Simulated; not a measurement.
# Simulated STM of Au(110)-(3x1)-Cu surface alloy

What would an STM show on Au(110)-(3x1)-Cu surface alloy at several biases?

Calculated with an electronic-structure code; plane-wave DFT, PBE-D3(BJ), built-in PAW, in the first sound run; inputs show where later runs differ.

This is a report of a sequence of runs, with most program output left out.

### 1. Set-up

The cell holds 15 atoms: 14 Au and 1 Cu. Its edges and angles: a = 4.080 Å, b = 8.655 Å, c = 23.070 Å, α = 90.0°, β = 90.0°, γ = 90.0°. Vacuum lies along c.

### 2. Relaxing the slab

The structure is relaxed first, because levels and dipoles at a surface follow the positions of the outer atoms.

Input file input.yaml:

```yaml
crystal:
  lattice:
    - [4.08, 0.0, 0.0]
    - [0.0, 8.6549870017, 0.0]
    - [0.0, 0.0, 23.0699913345]
  atoms:
    - { symbol: Au, position: [0.0, 0.0, 0.3684440049] }
    - { symbol: Au, position: [0.0, 0.33333333, 0.3684440049] }
    - { symbol: Au, position: [0.0, 0.66666667, 0.3684440049] }
    - { symbol: Au, position: [0.5, 0.16666667, 0.4309710259] }
    - { symbol: Au, position: [0.5, 0.5, 0.4309710259] }
    - { symbol: Au, position: [0.5, 0.83333333, 0.4309710259] }
    - { symbol: Au, position: [0.0, 0.0, 0.493498047] }
    - { symbol: Au, position: [0.0, 0.33333333, 0.493498047] }
    - { symbol: Au, position: [0.0, 0.66666667, 0.493498047] }
    - { symbol: Au, position: [0.5, 0.16666667, 0.556025068] }
    - { symbol: Au, position: [0.5, 0.5, 0.556025068] }
    - { symbol: Au, position: [0.5, 0.83333333, 0.556025068] }
    - { symbol: Au, position: [0.0, 0.0, 0.6185520891] }
    - { symbol: Au, position: [0.0, 0.33333333, 0.6185520891] }
    - { symbol: Cu, position: [0.0, 0.66666667, 0.6315559951] }
kpoints:
  mp_grid: { grid: [7, 4, 1] }
hamiltonian:
  xc: pbe
  dispersion: d3bj
scf:
  occupations: { method: fermi_dirac, width: 0.1 }
  convergence: { dr2_threshold: 1.0e-08 }
efield:
  axis: 3
  dipole_correction: true
  ramp_position: 0.97
  ramp_width: 0.06
relax:
  f_tol: 0.015
  max_steps: 90
  constraints: [{ sites: [0, 1, 2, 3, 4, 5] }]
output:
  write_potential: true
  write_density: true
  volumetric_format: npy
```

Command:

```console
$ dft run input.yaml --threads 4 --pin off --max-ram 12288MiB --backend cpu --events-out ev --progress --plain --runs-dir out
```

Elapsed: 3.1 min, on 4 threads of Intel Xeon Platinum 8375C at 2.90GHz (Ice Lake), shared host; peak memory 3.2 GiB.

Step by step:

```tsv
step	energy less that of the first step (eV)	largest force component (eV/Å)
1	0.0000	1.3954
2	-0.5560	1.0197
3	-0.7383	0.4065
4	-0.7776	0.0957
5	-0.7784	0.0129
```

The run keeps the 4 symmetry operations that it works with, so distortions that break them were not tested.

The atoms that moved most (Å):

```tsv
atom	dx	dy	dz	length
Cu15	0.000	0.000	-0.534	0.534
Au11	0.000	0.038	0.208	0.211
Au12	0.000	-0.038	0.208	0.211
Au10	0.000	0.000	0.155	0.155
Au14	0.000	0.038	0.015	0.041
Au13	0.000	-0.038	0.015	0.041
Au8	0.000	0.002	0.039	0.039
Au7	0.000	-0.002	0.039	0.039
```

The relaxed structure:

```cif
data_structure
_symmetry_space_group_name_H-M 'P 1'
_symmetry_Int_Tables_number 1
_cell_length_a 4.0800
_cell_length_b 8.6550
_cell_length_c 23.0700
_cell_angle_alpha 90.000
_cell_angle_beta 90.000
_cell_angle_gamma 90.000
_cell_volume 814.66
loop_
_atom_site_label
_atom_site_type_symbol
_atom_site_fract_x
_atom_site_fract_y
_atom_site_fract_z
_atom_site_occupancy
Au1 Au 0.00000 0.00000 0.36844 1
Au2 Au 0.00000 0.33333 0.36844 1
Au3 Au 0.00000 0.66667 0.36844 1
Au4 Au 0.50000 0.16667 0.43097 1
Au5 Au 0.50000 0.50000 0.43097 1
Au6 Au 0.50000 0.83333 0.43097 1
Au7 Au 0.00000 0.99976 0.49519 1
Au8 Au 0.00000 0.33357 0.49519 1
Au9 Au 0.00000 0.66667 0.49505 1
Au10 Au 0.50000 0.16667 0.56274 1
Au11 Au 0.50000 0.50435 0.56504 1
Au12 Au 0.50000 0.82898 0.56504 1
Au13 Au 0.00000 0.99562 0.61921 1
Au14 Au 0.00000 0.33772 0.61921 1
Cu15 Cu 0.00000 0.66667 0.60839 1
```

This step gave:

```
energy at zero smearing        : -190718.1600 eV
work function, upper face      : 4.791 eV
work function, lower face      : 4.953 eV
dipole along the normal        : 0.03164 e·Å
step between the vacuum levels : -0.1622 eV
```

The relaxation took 5 steps and lowered the energy by 0.78 eV; the largest force on the free atoms ends at 0.013 eV/Å.

The work function of the upper face is 4.79 eV.

### 3. Band densities for the images

This step: plane-wave DFT, PBE-D3(BJ), built-in PAW; Tersoff-Hamann images.

In the Tersoff-Hamann model the current follows the density of the states between the Fermi level and the bias, at the tip's place. That density is a faint tail, so the mesh is dense, empty bands are added and converged tightly, and narrow windows give the spectrum.

Input file input.yaml:

```yaml
crystal:
  lattice:
    - [4.08, 0.0, 0.0]
    - [0.0, 8.6549870017, 0.0]
    - [0.0, 0.0, 23.0699913345]
  atoms:
    - { symbol: Au, position: [0.0, 1.7e-09, 0.3684440049] }
    - { symbol: Au, position: [0.0, 0.3333333317, 0.3684440049] }
    - { symbol: Au, position: [0.0, 0.6666666667, 0.3684440049] }
    - { symbol: Au, position: [0.5, 0.1666666667, 0.4309710259] }
    - { symbol: Au, position: [0.5, 0.5000000017, 0.4309710259] }
    - { symbol: Au, position: [0.5, 0.8333333317, 0.4309710259] }
    - { symbol: Au, position: [0.0, -0.0002366218, 0.4951927017] }
    - { symbol: Au, position: [0.0, 0.3335699552, 0.4951927017] }
    - { symbol: Au, position: [0.0, 0.6666666667, 0.4950549349] }
    - { symbol: Au, position: [0.5, 0.1666666667, 0.5627429923] }
    - { symbol: Au, position: [0.5, 0.5043538882, 0.5650390067] }
    - { symbol: Au, position: [0.5, 0.8289794451, 0.5650390067] }
    - { symbol: Au, position: [0.0, -0.0043820952, 0.6192067327] }
    - { symbol: Au, position: [0.0, 0.3377154286, 0.6192067327] }
    - { symbol: Cu, position: [0.0, 0.6666666667, 0.6083900274] }
kpoints:
  mp_grid: { grid: [14, 8, 1] }
hamiltonian:
  xc: pbe
  dispersion: d3bj
scf:
  occupations: { method: fermi_dirac, width: 0.05 }
  convergence: { dr2_threshold: 1.0e-09 }
  n_extra_bands: 30
efield:
  axis: 3
  dipole_correction: true
  ramp_position: 0.97
  ramp_width: 0.06
output:
  band_densities:
    - { e_range: [-0.1, 0] }
    - { e_range: [-0.5, 0] }
    - { e_range: [-1.0, 0] }
    - { e_range: [0, 0.1] }
    - { e_range: [0, 0.5] }
    - { e_range: [0, 1.0] }
    - { e_range: [-2.0, -1.8] }
    - { e_range: [-1.8, -1.6] }
    - { e_range: [-1.6, -1.4] }
    - { e_range: [-1.4, -1.2] }
    - { e_range: [-1.2, -1.0] }
    - { e_range: [-1.0, -0.8] }
    - { e_range: [-0.8, -0.6] }
    - { e_range: [-0.6, -0.4] }
    - { e_range: [-0.4, -0.2] }
    - { e_range: [-0.2, 0.0] }
    - { e_range: [0.0, 0.2] }
    - { e_range: [0.2, 0.4] }
    - { e_range: [0.4, 0.6] }
    - { e_range: [0.6, 0.8] }
    - { e_range: [0.8, 1.0] }
    - { e_range: [1.0, 1.2] }
    - { e_range: [1.2, 1.4] }
    - { e_range: [1.4, 1.6] }
    - { e_range: [1.6, 1.8] }
    - { e_range: [1.8, 2.0] }
  band_residual_tolerance: 0.0001
  dos: { projected: true, e_range: [-5, 4] }
  write_potential: true
  write_density: true
  volumetric_format: npy
```

Run time: 2.9 min. Hardware: 4 threads; peak memory 6.8 GiB.

This step gave:

```yaml
energy_at_zero_smearing: -190718.1493 eV
work_function_upper_face: 4.797 eV
work_function_lower_face: 4.956 eV
dipole_along_the_normal: 0.03112 e·Å
decay_constant_at_minus_0p1_v: 1.248 Å⁻¹
decay_constant_at_minus_0p5_v: 1.267 Å⁻¹
decay_constant_at_minus_1_v: 1.266 Å⁻¹
decay_constant_at_plus_0p1_v: 1.270 Å⁻¹
decay_constant_at_plus_0p5_v: 1.235 Å⁻¹
decay_constant_at_plus_1_v: 1.057 Å⁻¹
step_between_the_vacuum_levels: -0.1595 eV
```

Tip height over the top atom over a1 and a2. Constant current at the density 1.742e-05 e/Å^3, sample bias +0.5 V.

Ten even steps from '0' (3.05 Å) to '9' (3.74 Å), each cell a mean:
```
999988887766655555666778888999
888887776665544444556667778888
777776665544433333444556667777
665555444333222222233344455556
444444333221111111112233344444
333333222111000000011122233333
333322221110000000001112222333
333322221110000000001112222333
333333222111000000011122233333
444444333221111111112233344444
665555544333222222233344555556
777776665554433333445556667777
888887776665554445556667778888
999998887766655555666778889999
999999888776666666667788899999
999999888776666666667788899999
999999888776665556667788899999
999998887776655555667778889999
999998887776655555667778889999
999999888776665556667788899999
999999888776666666667788899999
999999888776666666667788899999
```
Columns: a1 from 0 to 0.967; rows upwards: a2 from 0 to 0.967.

Tip height over the top atom over a1 and a2. Constant current at the density 9.954e-05 e/Å^3, sample bias +1 V.

Ten even steps from '_' (3.16 Å) to '@' (3.70 Å), each cell a mean:
```
@@@@@@@@@@%%%%####****++++++======++++++****####%%%%@@@@@@@@
@@@@%%%%%%%%####****++++==============++++****####%%%%%%%%@@
%%%%########****++++====--------------====++++****########%%
**********++++++====----::::::::::::::----====++++++********
++++++++++======----::::..............::::----======++++++++
============----::::....______________....::::----==========
========------::::....__________________....::::------======
========------::::....__________________....::::------======
============----::::......__________......::::----==========
++++++++++======----::::..............::::----======++++++++
**********++++++====----::::::::::::::----====++++++********
%%%%%%######****++++======----------======++++****######%%%%
@@@@%%%%%%%%####****++++==============++++****####%%%%%%%%@@
@@@@@@@@@@%%%%####****++++++======++++++****####%%%%@@@@@@@@
@@@@@@@@@@@@%%%%####****++++++++++++++****####%%%%@@@@@@@@@@
@@@@@@@@@@%%%%%%####****++++++==++++++****####%%%%%%@@@@@@@@
@@@@@@@@@@%%%%####****++++==========++++****####%%%%@@@@@@@@
@@@@@@@@%%%%%%####****++++==========++++****####%%%%%%@@@@@@
@@@@@@@@%%%%%%####****++++==========++++****####%%%%%%@@@@@@
@@@@@@@@@@%%%%####****++++==========++++****####%%%%@@@@@@@@
@@@@@@@@@@%%%%%%####****++++++==++++++****####%%%%%%@@@@@@@@
@@@@@@@@@@@@%%%%####****++++++++++++++****####%%%%@@@@@@@@@@
```
Columns: a1 from 0 to 0.967; rows upwards: a2 from 0 to 0.967.

Tip height over the top atom over a1 and a2. Constant current at the density 1.355e-05 e/Å^3, sample bias -0.5 V.

Ten even steps from '0' (3.18 Å) to '9' (3.70 Å), each cell a mean:
```
999998887766555555566778889999
888888776655544444555667788888
777776665544433333444556667777
666555544332222222223344555566
544444333221111111112233344444
443333222111000000011122233334
333332221110000000001112223333
333332221110000000001112223333
444333322111000000011122333344
554444333221111111112233344445
666555544333222222233344555566
777777665544433333444556677777
888888776655544444555667788888
999998887766555555566778889999
999999887766655555666778899999
999998887766555555566778889999
999988877665554445556677888999
998888776655544444555667788889
998888776655544444555667788889
999988877665555455556677888999
999998887766555555566778889999
999999887766655555666778899999
```
Columns: a1 from 0 to 0.967; rows upwards: a2 from 0 to 0.967.

Tip height over the top atom over a1 and a2. Constant current at the density 3.149e-05 e/Å^3, sample bias -1 V.

Values in Å, 12 rows by 16 columns, each cell a mean:
```
3.66 3.65 3.63 3.59 3.55 3.51 3.46 3.44 3.43 3.45 3.48 3.53 3.57 3.61 3.64 3.65
3.58 3.57 3.55 3.52 3.48 3.43 3.39 3.37 3.36 3.38 3.41 3.45 3.50 3.53 3.56 3.58
3.48 3.47 3.45 3.42 3.38 3.34 3.31 3.28 3.28 3.29 3.32 3.36 3.40 3.44 3.46 3.48
3.44 3.43 3.41 3.38 3.34 3.31 3.27 3.25 3.24 3.26 3.29 3.32 3.36 3.39 3.42 3.43
3.45 3.44 3.42 3.39 3.35 3.31 3.28 3.26 3.25 3.27 3.30 3.33 3.37 3.40 3.43 3.45
3.51 3.51 3.48 3.45 3.41 3.37 3.34 3.31 3.31 3.32 3.35 3.39 3.43 3.47 3.50 3.51
3.62 3.61 3.59 3.55 3.51 3.47 3.43 3.40 3.39 3.41 3.45 3.49 3.53 3.57 3.60 3.61
3.67 3.66 3.64 3.61 3.57 3.52 3.48 3.45 3.44 3.46 3.50 3.54 3.59 3.62 3.65 3.67
3.66 3.65 3.63 3.59 3.55 3.50 3.46 3.43 3.42 3.44 3.48 3.52 3.57 3.61 3.64 3.65
3.62 3.61 3.59 3.55 3.51 3.46 3.42 3.38 3.38 3.40 3.43 3.48 3.53 3.57 3.60 3.62
3.63 3.62 3.60 3.56 3.52 3.47 3.43 3.40 3.39 3.41 3.45 3.50 3.54 3.58 3.61 3.63
3.67 3.66 3.64 3.60 3.56 3.52 3.47 3.44 3.44 3.46 3.49 3.54 3.58 3.62 3.65 3.67
```
Columns: a1 from 0 to 0.967; rows upwards: a2 from 0 to 0.967.

Density over a1 and a2. Constant height 3.5 Å over the top atom, sample bias +0.5 V.

Values in units of 1e-5 e/Å³, 12 rows by 16 columns, each cell a mean:
```
2.8 2.7 2.5 2.3 2.0 1.8 1.6 1.5 1.4 1.5 1.7 1.9 2.2 2.4 2.6 2.8
2.0 1.9 1.8 1.6 1.5 1.3 1.2 1.1 1.1 1.1 1.2 1.4 1.6 1.7 1.9 2.0
1.3 1.2 1.2 1.1 1.0 0.9 0.8 0.7 0.7 0.8 0.8 0.9 1.0 1.1 1.2 1.3
1.0 1.0 0.9 0.9 0.8 0.7 0.6 0.6 0.6 0.6 0.7 0.7 0.8 0.9 0.9 1.0
1.1 1.0 1.0 0.9 0.8 0.7 0.7 0.6 0.6 0.7 0.7 0.8 0.9 0.9 1.0 1.1
1.5 1.5 1.4 1.3 1.1 1.0 0.9 0.8 0.8 0.9 0.9 1.1 1.2 1.3 1.4 1.5
2.3 2.3 2.1 1.9 1.7 1.5 1.3 1.2 1.2 1.3 1.4 1.6 1.8 2.0 2.2 2.3
3.0 3.0 2.8 2.5 2.2 1.9 1.7 1.6 1.5 1.6 1.8 2.1 2.3 2.6 2.9 3.0
3.2 3.1 2.9 2.6 2.3 2.0 1.8 1.6 1.6 1.7 1.9 2.2 2.5 2.8 3.0 3.2
3.1 3.0 2.8 2.5 2.2 1.9 1.7 1.6 1.5 1.6 1.8 2.1 2.3 2.6 2.9 3.0
3.1 3.0 2.8 2.6 2.3 2.0 1.7 1.6 1.6 1.7 1.8 2.1 2.4 2.7 2.9 3.1
3.2 3.1 2.9 2.6 2.3 2.0 1.8 1.7 1.6 1.7 1.9 2.2 2.5 2.8 3.0 3.2
```
Columns: a1 from 0 to 0.967; rows upwards: a2 from 0 to 0.967.

Table of local density of states 4 A over the top atom by energy, zero at the Fermi level; values in e/(Å³ eV):

```tsv
energy (eV)	mean over the cell	over Cu (atom 15)	over Au (atom 13)
-1.90	3.8e-6	1.2e-6	9.3e-6
-1.70	4.7e-6	2.4e-6	8.3e-6
-1.50	4.2e-6	4.0e-6	7.9e-6
-1.30	1.1e-5	8.5e-6	1.5e-5
-1.10	2.4e-5	1.9e-5	3.8e-5
-0.90	8.6e-6	8.4e-6	1.3e-5
-0.70	1.3e-5	1.0e-5	1.8e-5
-0.50	4.7e-6	5.0e-6	6.1e-6
-0.30	1.2e-5	8.9e-6	2.0e-5
-0.10	6.5e-6	4.4e-6	9.9e-6
-0.05	1.0e-5	5.6e-6	1.6e-5
0.05	1.2e-5	8.8e-6	2.0e-5
0.10	8.6e-6	6.4e-6	1.4e-5
0.30	8.9e-6	4.5e-6	1.5e-5
0.50	2.6e-5	2.0e-5	3.8e-5
0.70	6.4e-5	5.1e-5	8.9e-5
0.90	6.6e-5	5.9e-5	9.3e-5
1.10	7.1e-5	5.5e-5	1.1e-4
1.30	6.0e-5	5.5e-5	9.0e-5
1.50	7.8e-5	6.2e-5	1.2e-4
1.70	6.2e-5	6.4e-5	9.1e-5
1.90	8.7e-5	9.3e-5	1.4e-4
```

States from -1 to 0 eV. Planar mean of the window's density against height over the top atom:

```tsv
height over the top atom (Å)	planar mean of the window's density (e/Å³)
1.50	0.00338
1.75	0.00200
2.00	0.00115
2.25	6.5e-4
2.50	3.6e-4
2.75	2.0e-4
3.00	1.1e-4
3.25	5.9e-5
3.50	3.1e-5
3.75	1.7e-5
4.00	8.9e-6
4.25	4.7e-6
4.50	2.5e-6
4.75	1.3e-6
5.00	6.9e-7
5.25	3.6e-7
5.50	1.9e-7
5.75	9.8e-8
6.00	5.2e-8
6.25	2.7e-8
6.50	1.4e-8
6.75	7.5e-9
7.00	4.0e-9
```

Projected DOS per atom over height of the atomic layer and energy from the Fermi level. Layers: Au3 Au3 Au3 Au3 CuAu2 from below.

Values in states/eV, 22 rows by 5 columns, each cell a mean:
```
0.16 0.15 0.21 0.17 0.14
0.10 0.15 0.25 0.17 0.11
0.10 0.12 0.12 0.10 0.11
0.15 0.16 0.15 0.14 0.18
0.18 0.19 0.15 0.18 0.19
0.23 0.23 0.22 0.22 0.23
0.26 0.25 0.20 0.23 0.25
0.34 0.29 0.27 0.28 0.31
0.28 0.24 0.22 0.21 0.25
0.27 0.24 0.26 0.23 0.27
0.29 0.23 0.26 0.22 0.28
0.35 0.26 0.30 0.25 0.40
0.41 0.24 0.35 0.27 0.77
0.95 0.75 1.02 1.26 5.43
3.10 2.56 1.99 1.44 2.26
3.45 2.15 1.45 1.84 2.60
3.32 2.10 2.05 2.21 2.98
2.98 1.61 2.09 1.75 2.07
2.42 1.71 2.08 2.13 2.09
2.71 2.27 2.75 2.16 1.76
1.89 2.19 1.79 2.42 1.47
1.86 2.99 1.92 2.97 1.66
```
Columns: height of the atomic layer (Å) from 8.5 to 14.2 (not evenly spaced); rows upwards: energy from the Fermi level (eV) from -4.97 to 3.92.

Band density in the cb plane at fractional x = 0.000, with atoms of Au and Cu within 0.2 Å of it.

Ten steps, logarithmic in the rise over the least value, from '0' (0.00 × 1e-2 Å⁻³) to '9' (4.32 × 1e-2 Å⁻³), each cell a mean:
```
00012344654212446543213564443100000000000000
00012344553212223333112454332100000000000000
00001233443211222222112333321100000000000000
00001233332111222222112233221000000000000000
00011233332212222222122332211000000000000000
00012334553212323222123443221000000000000000
00012344764212435543125884321000000000000000
00012455765313446553126995421000000000000000
00012344664212335432124774321000000000000000
00012334553212222222123443221000000000000000
00011233332111222222112232211000000000000000
00001233332111222222112233221000000000000000
00011234443211222222112343322100000000000000
00012344553212324433212454432100000000000000
00012344664212446544214565443100000000000000
00012444665212446544214565443100000000000000
00012344653212335433112354432100000000000000
00011234443212222222111333322100000000000000
00001233332212222222111223221100000000000000
00001233333212222222111223221100000000000000
00012334543212222222112343322100000000000000
00012344653212335433112454432100000000000000
00012454665312446644214565443100000000000000
```
Columns run along c (16.0 Å, from fractional 0.24 to 0.93 of the cell), rows up along b (8.7 Å). Atoms in or near the plane, at fractional coordinates: Au at (0.37, 0.00), Au at (0.37, 0.33), Au at (0.37, 0.67), Au at (0.50, 0.00), Au at (0.50, 0.33), Au at (0.50, 0.67), Au at (0.62, 0.00), Au at (0.62, 0.34), Cu at (0.61, 0.67).

Band density in the cb plane at fractional x = 0.000, with atoms of Au and Cu within 0.2 Å of it.

Values in units of 1e-2 Å⁻³, 12 rows by 16 columns, each cell a mean:
```
0.0 0.3 1.0 1.8 0.3 1.1 1.6 0.3 1.4 1.2 0.4 0.0 0.0 0.0 0.0 0.0
0.0 0.2 0.6 0.6 0.2 0.3 0.3 0.2 0.4 0.5 0.2 0.0 0.0 0.0 0.0 0.0
0.0 0.2 0.7 0.7 0.2 0.4 0.4 0.2 0.5 0.5 0.1 0.0 0.0 0.0 0.0 0.0
0.0 0.4 1.3 2.6 0.3 1.6 2.2 0.4 7.9 1.6 0.2 0.0 0.0 0.0 0.0 0.0
0.0 0.3 1.1 1.9 0.3 1.2 1.6 0.3 4.3 1.1 0.1 0.0 0.0 0.0 0.0 0.0
0.0 0.2 0.6 0.6 0.2 0.3 0.3 0.2 0.4 0.4 0.1 0.0 0.0 0.0 0.0 0.0
0.0 0.2 0.7 0.7 0.2 0.4 0.4 0.2 0.5 0.6 0.2 0.0 0.0 0.0 0.0 0.0
0.0 0.3 1.2 2.4 0.3 1.5 2.2 0.4 1.9 1.6 0.4 0.0 0.0 0.0 0.0 0.0
0.0 0.3 1.1 1.8 0.3 1.2 1.5 0.3 1.1 1.2 0.4 0.0 0.0 0.0 0.0 0.0
0.0 0.2 0.6 0.6 0.2 0.3 0.3 0.2 0.4 0.5 0.2 0.0 0.0 0.0 0.0 0.0
0.0 0.2 0.7 0.7 0.2 0.4 0.4 0.2 0.4 0.6 0.2 0.0 0.0 0.0 0.0 0.0
0.0 0.3 1.3 2.4 0.3 1.6 2.1 0.3 1.7 1.5 0.4 0.0 0.0 0.0 0.0 0.0
```
Columns run along c (16.0 Å, from fractional 0.24 to 0.93 of the cell), rows up along b (8.7 Å). Atoms in or near the plane, at fractional coordinates: Au at (0.37, 0.00), Au at (0.37, 0.33), Au at (0.37, 0.67), Au at (0.50, 0.00), Au at (0.50, 0.33), Au at (0.50, 0.67), Au at (0.62, 0.00), Au at (0.62, 0.34), Cu at (0.61, 0.67).

(Continued in part 2 of 2.)

[Logs are printed without paths, hosts, clocks, repeated set-up lines and the standing remarks that a program may print on its own settings, such as how far it seeks lower states.]

[Hosts, paths, dates, database ids (printed as entryN), source tags and the programs' standing remarks are cut or masked in the printed files.]
